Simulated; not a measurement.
# Minibands of CdSe/CdS superlattices, part 4 of 5

How do the layer thicknesses change the gap of CdSe/CdS? The crystals are CdSe zinc blende(001) and CdS zinc blende(001), on a common net of side 4.384 Å (+0.0 % and +4.4 % against typed lattice constants near PBE's). Layer spacings come from each crystal relaxed along the normal on that net, and the joins take bond lengths estimated from both crystals. The stacks are then relaxed. The first steps treat the bulk crystals alone. r2SCAN has lattice constants of its own, so the true strain differs.

r2SCAN DFT, plane waves, PAW files (the session's first sound run).

So far, gap on the k-mesh (eV): step 3 (the bulk crystal and its band edges, strain 0, crystal CdSe zinc blende(001)) 0.973; step 5 (band edges, strain 0.0438, crystal CdS zinc blende(001)) 1.27; step 7 (band edges of the superlattice, atomic layers of each crystal 2×2, k-mesh 6×6×4) 1.10; step 8 (minibands and complex bands along the stacking, atomic layers of each crystal …) 1.10.

### 9. Relaxing the interfaces, stack CdSe 8 / CdS 4, atomic layers of each crystal 8×4

This step: r2SCAN DFT, plane waves, PAW files.

System of this step: CdSe (8) / CdS (4). The cell holds 12 atoms: 4 Se, 6 Cd and 2 S. Its edges and angles: a = 4.384 Å, b = 4.384 Å, c = 17.414 Å, α = 90.0°, β = 90.0°, γ = 90.0°. Regions: 0: CdSe, 8 atoms (4 Se and 4 Cd); 1: CdS, 4 atoms (2 S and 2 Cd). The structure's axis is c.

The stack is relaxed at a fixed cell, since the spacings at the joins were only estimated. The total length stays as laid.

The input, input.yaml:

```yaml
crystal:
  lattice:
    - [4.384, 0.0, 0.0]
    - [0.0, 4.384, 0.0]
    - [0.0, 0.0, 17.4140759501]
  atoms:
    - { symbol: Se, position: [0.5, 0.0, 0.0] }
    - { symbol: Cd, position: [0.5, 0.5, 0.086578668] }
    - { symbol: Se, position: [0.0, 0.5, 0.173157336] }
    - { symbol: Cd, position: [0.0, 0.0, 0.259736004] }
    - { symbol: Se, position: [0.5, 0.0, 0.346314672] }
    - { symbol: Cd, position: [0.5, 0.5, 0.43289334] }
    - { symbol: Se, position: [0.0, 0.5, 0.519472008] }
    - { symbol: Cd, position: [0.0, 0.0, 0.606050676] }
    - { symbol: S, position: [0.5, 0.0, 0.6797066769] }
    - { symbol: Cd, position: [0.5, 0.5, 0.7566347489] }
    - { symbol: S, position: [0.0, 0.5, 0.8335628209] }
    - { symbol: Cd, position: [0.0, 0.0, 0.9104908928] }
kpoints:
  mp_grid: { grid: [6, 6, 2] }
scf:
  occupations: { method: fixed }
  max_iter: 120
hamiltonian:
  xc: r2scan
output:
  eigenvalues: false
  forces: true
relax:
  f_tol: 0.02
  max_steps: 40
```

Run with:

```console
> dft run input.yaml --threads 4 --pin off --max-ram 10240MiB --backend cpu --events-out ev --progress --plain --runs-dir out
```

Numbers of over 12 decimals in the logs are rounded to 6 here.

Log:

```text
[...]
Crystal: 12 atoms, lattice volume = 334.689 Å³
Basis set: ecut = 500 eV, 8431 PW (Γ), exchange–correlation on 128×128×512 points (64 copies of the dense FFT grid, shifted against one another)
Bands: 118, of which v1, the nominal top of the filled ones, is band 98 counted from 1 (97 counted from 0)
Symmetry: 4 space group operations
[...]
k-points: 32 of 72
[...]
SCF iter   1: F=—  HF=-73342.399896 eV  |F-HF|=—  |Δ(HF+E_count)|=         —  Δρ=5.40e-3  dr2=6.06e-2  dr2_τ=9.07e-2  ethr=1.77e-3  ⟨swp⟩=5.0  Hψ=10648  notcnv=0  defer=548
[...]
SCF iter   6: F=-73342.454494 eV  HF=-73342.454493 eV  |F-HF|=2.28e-7  |Δ(HF+E_count)|=   1.24e-5  Δρ=2.20e-5  dr2=1.68e-6  dr2_τ=5.77e-8  ethr=5.10e-9  ⟨swp⟩=4.0  Hψ=11255  notcnv=0
SCF 1 converged in 6 iterations: F = -73342.454494 eV  dr2 = 1.68e-6
[...]
relax step   1: F+E_penalty+E_count = -73342.45449356 eV  Δ(F+E_penalty+E_count) = +0.000e0 eV  max|allowed force component| = 2.370e-1 eV/Å  Δτ_max = 0.0000 Å  (6 SCF iters, dr2 threshold 1.00e-5 eV, accepted)
[...]
SCF iter   7: F=-73342.462994 eV  HF=-73342.462995 eV  |F-HF|=3.46e-7  |Δ(HF+E_count)|=   6.56e-7  Δρ=1.45e-5  dr2=6.62e-7  dr2_τ=2.90e-8  ethr=1.79e-9  ⟨swp⟩=4.0  Hψ=11353  notcnv=0
SCF 2 converged in 7 iterations: F = -73342.462994 eV  dr2 = 6.62e-7
relax step   2: F+E_penalty+E_count = -73342.46299434 eV  Δ(F+E_penalty+E_count) = -8.501e-3 eV  max|allowed force component| = 1.897e-1 eV/Å  Δτ_max = 0.0689 Å  (7 SCF iters, dr2 threshold 3.51e-6 eV, accepted)
SCF iter   1: F=—  HF=-73342.358077 eV  |F-HF|=—  |Δ(HF+E_count)|=         —  Δρ=1.88e-3  dr2=9.58e-3  dr2_τ=2.21e-1  ethr=4.27e-5  ⟨swp⟩=5.0  Hψ=8578  notcnv=0  defer=572
[...]
SCF iter   6: F=-73342.468634 eV  HF=-73342.468634 eV  |F-HF|=3.89e-7  |Δ(HF+E_count)|=   1.79e-7  Δρ=2.29e-5  dr2=1.82e-6  dr2_τ=1.97e-8  ethr=1.15e-9  ⟨swp⟩=4.0  Hψ=10975  notcnv=0
SCF 3 converged in 6 iterations: F = -73342.468634 eV  dr2 = 1.82e-6
relax step   3: F+E_penalty+E_count = -73342.46863393 eV  Δ(F+E_penalty+E_count) = -5.640e-3 eV  max|allowed force component| = 7.214e-3 eV/Å  Δτ_max = 0.0255 Å  (6 SCF iters, dr2 threshold 2.25e-6 eV, accepted)
[...]
SCF iter   3: F=-73342.468634 eV  HF=-73342.468634 eV  |F-HF|=1.57e-8  |Δ(HF+E_count)|=   1.07e-7  Δρ=2.78e-6  dr2=4.70e-8  dr2_τ=2.53e-9  ethr=5.10e-11  ⟨swp⟩=2.2  Hψ=12850  notcnv=0
SCF 4 converged in 3 iterations: F = -73342.468634 eV  dr2 = 4.70e-8
relax step   4: F+E_penalty+E_count = -73342.46863427 eV  Δ(F+E_penalty+E_count) = -3.304e-7 eV  max|allowed force component| = 7.116e-3 eV/Å  Δτ_max = 0.0000 Å  (3 SCF iters, accepted)
[...]
SCF iter   2: F=-73342.468634 eV  HF=-73342.468634 eV  |F-HF|=6.45e-9  |Δ(HF+E_count)|=   2.75e-9  Δρ=1.73e-6  dr2=1.78e-8  dr2_τ=4.43e-10  ethr=2.40e-11  ⟨swp⟩=3.0  Hψ=9407  notcnv=0
SCF 5 converged in 2 iterations: F = -73342.468634 eV  dr2 = 1.78e-8
SCF converged after 2 iterations
Free energy (F): -73342.468634 eV
[...]
Internal energy: -73342.468634 eV  (E = F + TS)
E sigma→0 (E₀):  -73342.468634 eV
Fermi energy:    6.658860 eV
[...]
--- Forces (eV/Å), atoms counted from 1 ---
  atom   1  Se     0.00000000     0.00000000    -0.00084943
  atom   2  Cd     0.00000000     0.00000000     0.00716770
  atom   3  Se     0.00000000     0.00000000     0.00184658
  atom   4  Cd     0.00000000     0.00000000     0.00121348
  atom   5  Se     0.00000000     0.00000000    -0.00109449
  atom   6  Cd     0.00000000     0.00000000    -0.00531823
  atom   7  Se     0.00000000     0.00000000     0.00536256
  atom   8  Cd     0.00000000     0.00000000    -0.00422552
  atom   9  S      0.00000000     0.00000000     0.00048565
  atom  10  Cd     0.00000000     0.00000000    -0.00157900
  atom  11  S      0.00000000     0.00000000    -0.00365010
  atom  12  Cd     0.00000000     0.00000000     0.00069525
  max |Σ_I F_I| component: 5.44e-5 eV/Å
--- Relaxed structure (4 steps of the walk, 4 accepted, 0 SCFs on fresh bases) ---
  F+E_penalty+E_count = -73342.46863427 eV   max|allowed force component| = 7.116e-3 eV/Å
  atoms:
    - { symbol: Se, position: [0.5, 0.0, -0.0008488] }
    - { symbol: Cd, position: [0.5, 0.5, 0.085457] }
    - { symbol: Se, position: [0.0, 0.5, 0.172057] }
    - { symbol: Cd, position: [0.0, 0.0, 0.258654] }
    - { symbol: Se, position: [0.5, 0.0, 0.345267] }
    - { symbol: Cd, position: [0.5, 0.5, 0.431893] }
    - { symbol: Se, position: [0.0, 0.5, 0.518244] }
    - { symbol: Cd, position: [0.0, 0.0, 0.604528] }
    - { symbol: S, position: [0.5, 0.0, 0.681852] }
    - { symbol: Cd, position: [0.5, 0.5, 0.758798] }
    - { symbol: S, position: [0.0, 0.5, 0.835715] }
    - { symbol: Cd, position: [0.0, 0.0, 0.912982] }
[...]
```

Run time: 2.1 min. Hardware: 4 threads of Arm Neoverse V2, shared host; peak memory 2.1 GiB; 8.4 min of CPU time.

The steps of the relaxation:

```
step  energy less that of the first step (eV)  largest force component (eV/Å)
   1                                   0.0000                          0.2370
   2                                  -0.0085                          0.1897
   3                                  -0.0141                          0.0072
   4                                  -0.0141                          0.0071
```

The run keeps the 4 symmetry operations that it works with, so distortions that break them were not tested.

The atoms that moved most (Å):

```
atom     dx     dy      dz  length
Cd12  0.000  0.000   0.043   0.043
Cd10  0.000  0.000   0.038   0.038
 S11  0.000  0.000   0.037   0.037
  S9  0.000  0.000   0.037   0.037
 Cd8  0.000  0.000  -0.027   0.027
 Se7  0.000  0.000  -0.021   0.021
 Cd2  0.000  0.000  -0.020   0.020
 Se3  0.000  0.000  -0.019   0.019
```

This step gave:

| Property | Result |
| --- | --- |
| free energy | -73342.4686 eV |
| Fermi energy | 6.659 eV |

The largest force component on a free atom ends at 0.0071 eV/Å.

### 10. Band edges of the superlattice, atomic layers of each crystal 8×4, k-mesh 6×6×2

Another period, with its own band edges.

The input, input.yaml:

```yaml
crystal:
  lattice:
    - [4.384, 0.0, 0.0]
    - [0.0, 4.384, 0.0]
    - [0.0, 0.0, 17.4140759501]
  atoms:
    - { symbol: Se, position: [0.5, 0.0, -0.0008487997] }
    - { symbol: Cd, position: [0.5, 0.5, 0.085457257] }
    - { symbol: Se, position: [0.0, 0.5, 0.1720569234] }
    - { symbol: Cd, position: [0.0, 0.0, 0.2586543993] }
    - { symbol: Se, position: [0.5, 0.0, 0.3452674351] }
    - { symbol: Cd, position: [0.5, 0.5, 0.4318925561] }
    - { symbol: Se, position: [0.0, 0.5, 0.5182435169] }
    - { symbol: Cd, position: [0.0, 0.0, 0.6045277573] }
    - { symbol: S, position: [0.5, 0.0, 0.6818516676] }
    - { symbol: Cd, position: [0.5, 0.5, 0.758797799] }
    - { symbol: S, position: [0.0, 0.5, 0.8357153164] }
    - { symbol: Cd, position: [0.0, 0.0, 0.912982015] }
kpoints:
  mp_grid: { grid: [6, 6, 2] }
  band_path: { path: [VBM, CBM], npoints: 24 }
scf:
  occupations: { method: fixed }
  max_iter: 120
hamiltonian:
  xc: r2scan
output:
  eigenvalues: true
  write_potential: true
  write_density: true
  volumetric_format: npy
```

Log:

```text
[...]
Crystal: 12 atoms, lattice volume = 334.689 Å³
Basis set: ecut = 500 eV, 8431 PW (Γ), exchange–correlation on 128×128×512 points (64 copies of the dense FFT grid, shifted against one another)
Bands: 118, of which v1, the nominal top of the filled ones, is band 98 counted from 1 (97 counted from 0)
Symmetry: 4 space group operations
[...]
k-points: 32 of 72
[...]
SCF iter   1: F=—  HF=-73342.413991 eV  |F-HF|=—  |Δ(HF+E_count)|=         —  Δρ=5.39e-3  dr2=5.92e-2  dr2_τ=9.06e-2  ethr=1.77e-3  ⟨swp⟩=4.9  Hψ=11116  notcnv=0  defer=552
[...]
SCF iter   8: F=-73342.468634 eV  HF=-73342.468634 eV  |F-HF|=2.62e-10  |Δ(HF+E_count)|=   5.38e-8  Δρ=1.74e-6  dr2=1.31e-8  dr2_τ=7.28e-10  ethr=5.10e-11  ⟨swp⟩=10.1  Hψ=16058  notcnv=0
SCF 1 converged in 8 iterations: F = -73342.468634 eV  dr2 = 1.31e-8
[...]
SCF converged after 8 iterations
Free energy (F): -73342.468634 eV
[...]
Internal energy: -73342.468634 eV  (E = F + TS)
E sigma→0 (E₀):  -73342.468634 eV
Fermi energy:    6.658855 eV
[...]
--- Band table (eV; the first three rows and the last of 32) ---
  k-point 0: bands = [... 94 lower, 6.0524, 6.5431, 6.5433, 6.6589, 7.7249, 9.4915, 9.5358, 10.0955, ... 16 higher]
  k-point 1: bands = [... 94 lower, 6.2688, 6.2689, 6.4717, 6.4719, 8.4122, 8.4906, 10.2002, 10.2175, ... 16 higher]
  k-point 2: bands = [... 94 lower, 6.1557, 6.2090, 6.3658, 6.4674, 8.7272, 9.5517, 9.5848, 10.3758, ... 16 higher]
  k-point 31: bands = [... 94 lower, 4.8136, 4.8262, 4.8314, 4.8423, 10.5696, 10.5698, 10.7325, 10.7333, ... 16 higher]
```

The job ended after 4.8 min (4 threads; peak memory 2.7 GiB).

Numbers from this step:

```yaml
gap_on_the_k_mesh: 1.066 eV
gap_on_path: 1.066 eV, by band count; negative where bands overlap
```

Levels at VBM (eV): -7.97, -7.94, -7.94, -7.93, -7.93, -7.92, -7.91, -7.86, -7.86, -7.75, -7.75, -7.75, -7.73, -7.73, -7.72, -7.70, -7.69, -7.66, -7.58, -7.56, -7.27, -3.74, -3.06, -2.98, -2.17, -2.17, -1.60, -1.60, -1.57, -1.57, -1.53, -1.53, -0.80, -0.80, -0.61, -0.61, -0.12, -0.12, 0.00, 1.07.

The searched edges give 1.07 eV, as on the mesh.

For the gap on the k-mesh, step 7 gave 1.10 eV; this run, with 12 atoms and atomic layers of each crystal 8×4, gives 1.07 eV.

### 11. Minibands and complex bands along the stacking, atomic layers of each crystal 8×4, k-mesh 6×6×2

This step: r2SCAN DFT, plane waves, PAW files; complex bands by layer matching along the plane's normal.

The whole cell is now the period, so open channels are minibands and Im kz is the decay through the stack.

input.yaml: that of step 10 with these lines changed.

```diff
@@ -20,3 +20,2 @@
   mp_grid: { grid: [6, 6, 2] }
-  band_path: { path: [VBM, CBM], npoints: 24 }
 scf:
@@ -28,4 +27,6 @@
   eigenvalues: true
-  write_potential: true
-  write_density: true
-  volumetric_format: npy
+  transmission:
+    leads: [[0, 0]]
+    kpoints: [[0.0, 0.0], [0.5, 0.0]]
+    e_range: [-1.5, 2.57]
+    de: 0.06
```

Log:

```text
[...]
Crystal: 12 atoms, lattice volume = 334.689 Å³
Basis set: ecut = 500 eV, 8431 PW (Γ), exchange–correlation on 128×128×512 points (64 copies of the dense FFT grid, shifted against one another)
Bands: 118, of which v1, the nominal top of the filled ones, is band 98 counted from 1 (97 counted from 0)
Symmetry: 4 space group operations
[...]
k-points: 32 of 72
[...]
SCF iter   1: F=—  HF=-73342.413991 eV  |F-HF|=—  |Δ(HF+E_count)|=         —  Δρ=5.39e-3  dr2=5.92e-2  dr2_τ=9.06e-2  ethr=1.77e-3  ⟨swp⟩=4.9  Hψ=11116  notcnv=0  defer=552
[...]
SCF iter   8: F=-73342.468634 eV  HF=-73342.468634 eV  |F-HF|=2.62e-10  |Δ(HF+E_count)|=   5.38e-8  Δρ=1.74e-6  dr2=1.31e-8  dr2_τ=7.28e-10  ethr=5.10e-11  ⟨swp⟩=10.1  Hψ=16058  notcnv=0
SCF 1 converged in 8 iterations: F = -73342.468634 eV  dr2 = 1.31e-8
[...]
transmission: 24 of 48 steps passed
transmission: 48 of 48 steps passed
SCF converged after 8 iterations
Free energy (F): -73342.468634 eV
[...]
Internal energy: -73342.468634 eV  (E = F + TS)
E sigma→0 (E₀):  -73342.468634 eV
Fermi energy:    6.658855 eV
[...]
--- Band table (eV; the first three rows and the last of 32) ---
  k-point 0: bands = [... 94 lower, 6.0524, 6.5431, 6.5433, 6.6589, 7.7249, 9.4915, 9.5358, 10.0955, ... 16 higher]
  k-point 1: bands = [... 94 lower, 6.2688, 6.2689, 6.4717, 6.4719, 8.4122, 8.4906, 10.2002, 10.2175, ... 16 higher]
  k-point 2: bands = [... 94 lower, 6.1557, 6.2090, 6.3658, 6.4674, 8.7272, 9.5517, 9.5848, 10.3758, ... 16 higher]
  k-point 31: bands = [... 94 lower, 4.8136, 4.8262, 4.8314, 4.8423, 10.5696, 10.5698, 10.7325, 10.7333, ... 16 higher]
--- Transmission ---
  basis      : 193 plane waves across, 24 finite elements along
  points     : 2, as listed
[...]
crystal 0  : Cd6Se4S2, at the sites [0, 0], period 17.4141 Å: whole cells are its period
[...]
channels       : 0.000000e0 a spin
[...]
slowest decay  : 0.0869 /Å at (0.0000, 0.0000)
```

Elapsed: 74 s, on 4 threads; peak memory 2.2 GiB.

This step gave:

```yaml
decay_constant_at_the_filling_level_zone_centre: 0.08694 Å⁻¹
decay_constant_at_the_filling_level_slowest_listed_point: 0.0869 Å⁻¹
```

Lower lead, k parallel (0, 0); values up to 1.0349 1/Å, a degenerate pair printed once or twice; energies at which all values exceed this have no row. The Im kz of the slowest decaying states by energy, zero at the highest filled level on the SCF mesh:

```
energy (eV)  decay 1 (Å⁻¹)  decay 2 (Å⁻¹)  decay 3 (Å⁻¹)  decay 4 (Å⁻¹)
      -1.50              -              -              -              -
      -1.32              -              -              -              -
      -1.20         0.0164         0.0165              -              -
      -1.02              -              -              -              -
      -0.84           1.00              -              -              -
      -0.72         0.0383         0.0383          0.969              -
      -0.54          0.929              -              -              -
      -0.36         0.0420         0.0421          0.896              -
      -0.24         0.0601         0.0601          0.875              -
      -0.06          0.116          0.116          0.847              -
       0.00        0.00137          0.163          0.163          0.838
       0.12         0.0559          0.224          0.224          0.820
       0.24         0.0735          0.267          0.267          0.803
       0.42         0.0853          0.317          0.317          0.777
       0.60         0.0861          0.356          0.356          0.753
       0.78         0.0764          0.388          0.388          0.728
       0.90         0.0623          0.406          0.406          0.712
       1.08          0.430          0.430          0.688          0.867
       1.26          0.450          0.450          0.663          0.835
       1.38          0.462          0.462          0.646          0.814
       1.56          0.478          0.478          0.620          0.781
       1.74          0.492          0.593          0.748              -
       1.86          0.499          0.499          0.574          0.725
       2.04          0.510          0.510          0.545          0.689
       2.22          0.513          0.518          0.653              -
       2.34          0.490          0.523          0.628              -
       2.52          0.453          0.529          0.589              -
```

Lower lead, k parallel (0, 0). Re kz of states that move upwards against energy, zero at the highest filled level on the SCF mesh:

```
energy (eV)  channel 1 (Å⁻¹)  channel 2 (Å⁻¹)  channel 3 (Å⁻¹)
      -1.50          0.00609           0.0445           0.0445
      -1.38           0.0313           0.0996           0.0996
      -1.26           0.0561            0.153            0.153
      -1.20           0.0685                -                -
      -1.08           -0.146           -0.146           0.0929
      -0.96          -0.0953          -0.0952            0.117
      -0.84          -0.0404          -0.0404            0.142
      -0.72            0.167                -                -
      -0.66                -                -                -
      -0.54           -0.160           0.0578           0.0579
      -0.42           -0.135            0.134            0.134
      -0.30           -0.108                -                -
      -0.18           -0.151           -0.150          -0.0796
      -0.06          -0.0434                -                -
       0.00                -                -                -
       0.12                -                -                -
       0.24                -                -                -
       0.36                -                -                -
       0.48                -                -                -
       0.54                -                -                -
       0.66                -                -                -
       0.78                -                -                -
       0.90                -                -                -
       1.02                -                -                -
       1.08           0.0197                -                -
       1.20           0.0642                -                -
       1.32           0.0924                -                -
       1.44            0.117                -                -
       1.56            0.140                -                -
       1.68            0.162                -                -
       1.74            0.174                -                -
       1.86           -0.171                -                -
       1.98           -0.149                -                -
       2.10           -0.129                -                -
       2.22           -0.108                -                -
       2.28          -0.0983                -                -
       2.40          -0.0781                -                -
       2.52          -0.0578                -                -
```

Lower lead, k parallel (0.5, 0); values up to 1.0349 1/Å, a degenerate pair printed once or twice; energies at which all values exceed this have no row. Im kz of the slowest decaying states against energy, zero at the highest filled level on the SCF mesh:

```
energy (eV)  decay 1 (Å⁻¹)  decay 2 (Å⁻¹)  decay 3 (Å⁻¹)  decay 4 (Å⁻¹)
      -1.50          0.727          0.729              -              -
      -1.32          0.554          0.569              -              -
      -1.20          0.596          0.600              -              -
      -1.02          0.580          0.581              -              -
      -0.84          0.427          0.430              -              -
      -0.72          0.451          0.452              -              -
      -0.54          0.120          0.121          0.607          0.607
      -0.36          0.174          0.174          0.669          0.669
      -0.24          0.199          0.199          0.695          0.696
      -0.06          0.228          0.228          0.723          0.724
       0.00          0.235          0.236          0.731          0.731
       0.12          0.249          0.250          0.743          0.743
       0.24          0.260          0.261          0.752          0.752
       0.42          0.274          0.275          0.763          0.763
       0.60          0.283          0.284          0.770          0.770
       0.78          0.290          0.291          0.774          0.775
       0.90          0.292          0.293          0.776          0.776
       1.08          0.293          0.294          0.777          0.777
       1.26          0.292          0.293          0.777          0.777
       1.38          0.289          0.290          0.775          0.776
       1.56          0.282          0.283          0.773          0.773
       1.74          0.272          0.273          0.768          0.769
       1.86          0.264          0.265          0.765          0.765
       2.04          0.247          0.249          0.759          0.759
       2.22          0.226          0.228          0.752          0.752
       2.34          0.208          0.210          0.747          0.747
       2.52          0.174          0.176          0.739          0.739
```

At the listed wavevectors the last open channel is at -0.06 eV and the next at +1.08 eV on the grid. At +0.54 eV, the grid energy nearest the filling level (the middle of the gap on the SCF mesh), the slowest state at the listed wavevectors decays with κ = 0.0869 Å⁻¹, its amplitude falling by e over 12 Å.

(Continued in part 5 of 5.)

[Logs are printed without paths, hosts, clocks, repeated set-up lines and the standing remarks that a program may print on its own settings, such as how far it seeks lower states.]

[Hosts, paths, dates, database ids (printed as entryN), source tags and the programs' standing remarks are cut or masked in the printed files.]
